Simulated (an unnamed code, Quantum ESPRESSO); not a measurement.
# The work function of Al(111), 5 layers, one monolayer of Li on top sites, level by level, part 3 of 5

Aim: the work function of each face of Al(111), 5 layers, one monolayer of Li on top sites, and how it moves with functional, pseudopotentials and boundary condition.

Quantum ESPRESSO 7.5; plane-wave DFT, PBE, GBRV ultrasoft pseudopotentials; geometry and cross-check by the unnamed code with PAW datasets.

So far. Step 4 (Potential by pp.x): The vacuum is flat to 0.8 meV/Å, so its level is well defined. Inside the slab the curve depends on the local part of the pseudopotentials; only the vacuum level has a meaning of its own. Step 5 (Planar and running averages): Where the running mean is not flat inside, average.x's window, rounded to the grid, doesn't match the spacings there.

### Step 6. Density by pp.x

The density shows how far the electrons spill into the vacuum.

Input file rho.in:

```
&inputpp
  prefix = 'scf'
  outdir = './out'
  filplot = 'rho.dat'
  plot_num = 0
/
```

Launch:

```console
$ OMP_NUM_THREADS=1 mpirun -n 2 pp.x -in rho.in > rho.out
```

What it wrote:

```text
[banner, memory and clock lines left out]
Program POST-PROC v.7.5 starts

          URL

     ./out/scf.save/

     IMPORTANT: XC functional enforced from input :
     Exchange-correlation= PBE
                           (   1   4   3   4   0   0   0)
     Any further DFT definition will be discarded
     Please, verify this is what you really want

     negative rho (up, down):  1.510E-04 0.000E+00

     Adding external electric field

     Computed dipole along edir(3) :
        Dipole                0.0092 Ry au,          0.0234 Debye
        Dipole field          0.0001 Ry au,

        Potential amp.       -0.0088 Ry
        Total length         51.4364 bohr

     Calling punch_plot, plot_num =   0
     Writing data to file  rho.dat
     Message from routine chdens:
     namelist plot not found or invalid, exiting
```

Numbers from this step:

```
electrons by integration : 18.00 e
```

Mean over planes. The valence density, planar mean by z:

z (Å), valence density, planar mean (e/Å³) and a bar:
```
        4      0.000 
        5      0.000 
        6      0.006 #
        7      0.061 #########
        8      0.174 ###########################
        9      0.180 ############################
       10      0.183 ############################
       11      0.174 ###########################
       12      0.178 ###########################
       13      0.196 ##############################
       14      0.180 ############################
       15      0.177 ###########################
       16      0.183 ############################
       17      0.183 ############################
       18      0.164 #########################
       19      0.087 #############
       20      0.151 #######################
       21      0.054 ########
       22      0.016 ##
       23      0.003 
       24      0.000 
       25      0.000
```

Valence density in the ca plane at fractional y = 0.000, with atoms of Al and Li within 0.2 Å of it. It is the smooth field of the valence electrons, not physical close to the nuclei.

Ten steps, logarithmic in the rise over the least value, from '0' (0 e/Å³) to '9' (12 e/Å³), each cell a mean:
```
12222211111122222121111116851000000000000000
12222221111222222111111112210000000000000000
22122222222222212222111100000000000000000000
21112222222222211222111000000000000000000000
21122222222222211222111000000000000000000000
22222222112222222212111101100000000000000000
12222221111222222111111114630000000000000000
01222211111122222142111127961000000000000000
```
Columns run along c (16.0 Å, from fractional 0.39 to 0.95 of the cell), rows up along a (2.9 Å). Atoms in or near the plane, at fractional coordinates: Al at (0.62, 0.00), Li at (0.72, 0.00).

The density integrates to 18.000 electrons, as the 18 of the input ask.

### Step 7. Projections on atomic orbitals

Projections on atomic orbitals tell which layers and orbitals hold the states near the zero of energy.

Input file pdos.in:

```
&projwfc
  prefix = 'scf'
  outdir = './out'
  filpdos = 'pdos'
  Emin = -6.535
  Emax = 5.465
  DeltaE = 0.1
  ngauss = 0
  degauss = 0.01
/
```

Launch:

```console
$ OMP_NUM_THREADS=1 mpirun -n 2 projwfc.x -in pdos.in > pdos.out
```

What it wrote:

```text
[banner, memory and clock lines left out]
Program PROJWFC v.7.5 starts

          URL

     ./out/scf.save/

     IMPORTANT: XC functional enforced from input :
     Exchange-correlation= PBE
                           (   1   4   3   4   0   0   0)
     Any further DFT definition will be discarded
     Please, verify this is what you really want

     negative rho (up, down):  1.510E-04 0.000E+00

     Adding external electric field

     Computed dipole along edir(3) :
        Dipole                0.0092 Ry au,          0.0234 Debye
        Dipole field          0.0001 Ry au,

        Potential amp.       -0.0088 Ry
        Total length         51.4364 bohr

     Gaussian broadening (read from input): ngauss,degauss=   0    0.010000

     Calling projwave ....

  Problem Sizes
  natomwfc =           25
  nbnd     =           13
  nkstot   =           74
  npwx     =         2990
  nkb      =           54

     Atomic states used for projection
     (read from pseudopotential files):

     state #   1: atom   1 (Al ), wfc  1 (l=0 m= 1)
     state #   2: atom   1 (Al ), wfc  2 (l=1 m= 1)
     state #   3: atom   1 (Al ), wfc  2 (l=1 m= 2)
     state #   4: atom   1 (Al ), wfc  2 (l=1 m= 3)
     state #   5: atom   2 (Al ), wfc  1 (l=0 m= 1)
     state #   6: atom   2 (Al ), wfc  2 (l=1 m= 1)
     state #   7: atom   2 (Al ), wfc  2 (l=1 m= 2)
     state #   8: atom   2 (Al ), wfc  2 (l=1 m= 3)
     state #   9: atom   3 (Al ), wfc  1 (l=0 m= 1)
     state #  10: atom   3 (Al ), wfc  2 (l=1 m= 1)
     state #  11: atom   3 (Al ), wfc  2 (l=1 m= 2)
     state #  12: atom   3 (Al ), wfc  2 (l=1 m= 3)
     state #  13: atom   4 (Al ), wfc  1 (l=0 m= 1)
     state #  14: atom   4 (Al ), wfc  2 (l=1 m= 1)
     state #  15: atom   4 (Al ), wfc  2 (l=1 m= 2)
     state #  16: atom   4 (Al ), wfc  2 (l=1 m= 3)
     state #  17: atom   5 (Al ), wfc  1 (l=0 m= 1)
     state #  18: atom   5 (Al ), wfc  2 (l=1 m= 1)
     state #  19: atom   5 (Al ), wfc  2 (l=1 m= 2)
     state #  20: atom   5 (Al ), wfc  2 (l=1 m= 3)
     state #  21: atom   6 (Li ), wfc  1 (l=0 m= 1)
     state #  22: atom   6 (Li ), wfc  2 (l=0 m= 1)
     state #  23: atom   6 (Li ), wfc  3 (l=1 m= 1)
     state #  24: atom   6 (Li ), wfc  3 (l=1 m= 2)
     state #  25: atom   6 (Li ), wfc  3 (l=1 m= 3)

[... projections of each state ...]
Lowdin Charges:

     Atom #   1: total charge =   2.9469, s =  1.0262,
     Atom #   1: total charge =   2.9469, p =  1.9206, pz=  0.5754, px=  0.6726, py=  0.6726,
     Atom #   2: total charge =   2.9538, s =  0.9337,
     Atom #   2: total charge =   2.9538, p =  2.0200, pz=  0.6776, px=  0.6712, py=  0.6712,
     Atom #   3: total charge =   2.9605, s =  0.9372,
     Atom #   3: total charge =   2.9605, p =  2.0233, pz=  0.6779, px=  0.6727, py=  0.6727,
     Atom #   4: total charge =   2.9516, s =  0.9316,
     Atom #   4: total charge =   2.9516, p =  2.0199, pz=  0.6661, px=  0.6769, py=  0.6769,
     Atom #   5: total charge =   2.8621, s =  0.9505,
     Atom #   5: total charge =   2.8621, p =  1.9116, pz=  0.6197, px=  0.6460, py=  0.6460,
     Atom #   6: total charge =   3.0956, s =  2.3133,
     Atom #   6: total charge =   3.0956, p =  0.7824, pz=  0.2232, px=  0.2796, py=  0.2796,
     Spilling Parameter:   0.0128
```

This step gave:

```
spilling of the projection : 0.0128
```

Projected DOS an atom over height of the atomic layer and energy from the Fermi level. Columns are the atomic layers from the bottom up.

Ten even steps from '0' (0.02 states/eV) to '9' (0.78 states/eV), each cell a mean:
```
646356
654559
644456
433436
655555
656565
323333
644452
342430
545451
656550
322230
443440
444440
334330
221220
444440
223220
223220
333330
122210
222220
```
Columns: height of the atomic layer (Å) from 8.3 to 20.4 (not evenly spaced); rows upwards: energy from the Fermi level (eV) from -8.00 to 1.20.

The atomic orbitals miss 1.3 % of the occupied states; for empty states the projections can miss much more.

### Step 8. Ground state: open boundaries by the effective screening medium

Open boundaries by another road: assume_isolated = 'esm' with bc1, the slab centred on z = 0.

Input file esm.in:

```
&control
  prefix = 'esm'
  outdir = './out'
  pseudo_dir = './pseudo'
  calculation = 'scf'
  tprnfor = .true.
/
&system
  ibrav = 0
  nat = 6
  ntyp = 2
  ecutwfc = 40
  ecutrho = 200
  occupations = 'smearing'
  smearing = 'mv'
  degauss = 0.02
  assume_isolated = 'esm'
  esm_bc = 'bc1'
/
&electrons
  conv_thr = 1e-07
  mixing_beta = 0.4
  electron_maxstep = 120
  mixing_mode = 'local-TF'
/
ATOMIC_SPECIES
  Al  26.9815  al_pbe_v1.uspp.F.UPF
  Li  6.9400  li_pbe_v1.4.uspp.F.UPF
CELL_PARAMETERS angstrom
  2.86378246382125 0.00000000000000 0.00000000000000
  1.43189123191063 2.48010836458159 0.00000000000000
  0.00000000000000 0.00000000000000 28.35307436090000
ATOMIC_POSITIONS crystal
  Al  0.666666666667 0.666666666667 -0.212903758351
  Al  0.000000000000 0.000000000000 -0.130434091751
  Al  0.333333333333 0.333333333333 -0.047964425051
  Al  0.666666666667 0.666666666667 0.033700623600
  Al  0.000000000000 -0.000000000000 0.115700898916
  Li  0.000000000000 -0.000000000000 0.212903758351
K_POINTS automatic
  12 12 1 0 0 0
```

Launch:

```console
$ OMP_NUM_THREADS=1 mpirun -n 2 pw.x -nk 2 -in esm.in > esm.out
```

What it wrote:

```text
[banner, memory and clock lines left out]
Program PWSCF v.7.5 starts

          URL

     Message from routine setup:
     using ibrav=0 with symmetry is DISCOURAGED, use correct ibrav instead

     G-vector sticks info

     bravais-lattice index     =            0
     lattice parameter (alat)  =       5.4118  a.u.
     unit-cell volume          =    1358.9624 (a.u.)^3
     number of atoms/cell      =            6
     number of atomic types    =            2
     number of electrons       =        18.00
     number of Kohn-Sham states=           13
     kinetic-energy cutoff     =      40.0000  Ry
     charge density cutoff     =     200.0000  Ry
     scf convergence threshold =      1.0E-07
     mixing beta               =       0.4000
     number of iterations used =            8  local-TF  mixing
     Exchange-correlation=  SLA  PW   PBX  PBC
                           (   1   4   3   4   0   0   0)

     Effective Screening Medium Method
     Boundary Conditions: Vacuum-Slab-Vacuum
     total charge in unit cell        =   0.0000
     grid points for fit at edges     =        4

     celldm(1)=   5.411765  celldm(2)=   0.000000  celldm(3)=   0.000000
     celldm(4)=   0.000000  celldm(5)=   0.000000  celldm(6)=   0.000000

     crystal axes: (cart. coord. in units of alat)
               a(1) = (   1.000000   0.000000   0.000000 )
               a(2) = (   0.500000   0.866025   0.000000 )
               a(3) = (   0.000000   0.000000   9.900568 )

     reciprocal axes: (cart. coord. in units 2 pi/alat)
               b(1) = (  1.000000 -0.577350  0.000000 )
               b(2) = (  0.000000  1.154701  0.000000 )
               b(3) = (  0.000000  0.000000  0.101004 )

     PseudoPot. # 1 for Al read from file:
     ./pseudo/al_pbe_v1.uspp.F.UPF
     Pseudo is Ultrasoft + core correction, Zval =  3.0
     Generated by new atomic code, or converted to UPF format
     Using radial grid of  893 points,  3 beta functions with:
                l(1) =   0
                l(2) =   1
                l(3) =   2
     Q(r) pseudized with  8 coefficients,  rinner =    0.900   0.900   0.900
                                                       0.900   0.900

     PseudoPot. # 2 for Li read from file:
     ./pseudo/li_pbe_v1.4.uspp.F.UPF
     Pseudo is Ultrasoft, Zval =  3.0
     Generated by new atomic code, or converted to UPF format
     Using radial grid of  751 points,  5 beta functions with:
                l(1) =   0
                l(2) =   0
                l(3) =   0
                l(4) =   1
                l(5) =   1
     Q(r) pseudized with 10 coefficients,  rinner =    1.150   1.150   1.150

     atomic species   valence    mass     pseudopotential
     Al                3.00    26.98150     Al( 1.00)
     Li                3.00     6.94000     Li( 1.00)

      6 Sym. Ops. (no inversion) found

   Cartesian axes

[...]
estimated scf accuracy    <       0.00225120 Ry

     iteration #113     ecut=    40.00 Ry     beta= 0.40
     Davidson diagonalization with overlap
     ethr =  9.74E-06,  avg # of iterations =  2.6

     negative rho (up, down):  1.123E-03 0.000E+00

     total energy              =     -47.94833715 Ry
     estimated scf accuracy    <       0.00040275 Ry

     iteration #114     ecut=    40.00 Ry     beta= 0.40
     Davidson diagonalization with overlap
     c_bands:  2 eigenvalues not converged
     c_bands:  1 eigenvalues not converged
     c_bands:  1 eigenvalues not converged
     c_bands:  1 eigenvalues not converged
     c_bands:  2 eigenvalues not converged
     c_bands:  2 eigenvalues not converged
     ethr =  2.24E-06,  avg # of iterations = 15.3

     negative rho (up, down):  7.393E-04 0.000E+00

     total energy              =     -47.94852655 Ry
     estimated scf accuracy    <       0.00034739 Ry

     iteration #115     ecut=    40.00 Ry     beta= 0.40
     Davidson diagonalization with overlap
     c_bands:  2 eigenvalues not converged
     c_bands:  1 eigenvalues not converged
     c_bands:  1 eigenvalues not converged
     ethr =  1.93E-06,  avg # of iterations =  6.6

     negative rho (up, down):  5.881E-04 0.000E+00

     total energy              =     -47.94852239 Ry
     estimated scf accuracy    <       0.00029743 Ry

     iteration #116     ecut=    40.00 Ry     beta= 0.40
     Davidson diagonalization with overlap
     c_bands:  1 eigenvalues not converged
     c_bands:  1 eigenvalues not converged
     ethr =  1.65E-06,  avg # of iterations =  5.1

     negative rho (up, down):  1.069E-03 0.000E+00

     total energy              =     -47.94863953 Ry
     estimated scf accuracy    <       0.00041735 Ry

     iteration #117     ecut=    40.00 Ry     beta= 0.40
     Davidson diagonalization with overlap
     c_bands:  1 eigenvalues not converged
     ethr =  1.65E-06,  avg # of iterations =  2.1

     negative rho (up, down):  6.986E-04 0.000E+00

     total energy              =     -47.94861550 Ry
     estimated scf accuracy    <       0.00107213 Ry

     iteration #118     ecut=    40.00 Ry     beta= 0.40
     Davidson diagonalization with overlap
     ethr =  1.65E-06,  avg # of iterations =  3.9

     negative rho (up, down):  6.107E-04 0.000E+00

     total energy              =     -47.94862905 Ry
     estimated scf accuracy    <       0.00046159 Ry

     iteration #119     ecut=    40.00 Ry     beta= 0.40
     Davidson diagonalization with overlap
     ethr =  1.65E-06,  avg # of iterations =  1.7

     negative rho (up, down):  4.556E-04 0.000E+00

     total energy              =     -47.94861134 Ry
     estimated scf accuracy    <       0.00015412 Ry

     iteration #120     ecut=    40.00 Ry     beta= 0.40
     Davidson diagonalization with overlap
     ethr =  8.56E-07,  avg # of iterations =  4.2

     negative rho (up, down):  3.547E-04 0.000E+00

     total energy              =     -47.94855857 Ry
     estimated scf accuracy    <       0.00003688 Ry

     End of self-consistent calculation

     convergence NOT achieved after 120 iterations: stopping

     XML data file, charge density

Note: The following floating-point exceptions are signalling: IEEE_DIVIDE_BY_ZERO IEEE_UNDERFLOW_FLAG IEEE_DENORMAL
Note: The following floating-point exceptions are signalling: IEEE_DIVIDE_BY_ZERO IEEE_UNDERFLOW_FLAG IEEE_DENORMAL
```

The run ended without convergence. The estimated SCF accuracy went from 626 Ry in the first cycle kept to 3.69e-05 Ry at best and 3.69e-05 Ry in the last.

More iterations help only where the error still falls; otherwise the mixing, the start or the set-up has to change.

(Continued in part 4 of 5.)

[Logs are printed without paths, hosts, clocks, repeated set-up lines and the standing remarks that a program may print on its own settings, such as how far it seeks lower states.]

[Hosts, paths, dates, database ids (printed as entryN), source tags and the programs' standing remarks are cut or masked in the printed files.]

[Maps of the electrostatic potential energy from the unnamed code leave out the sawtooth potential of an applied field or a dipole correction, so their vacuum need not be flat; planar profiles and work functions include it.]
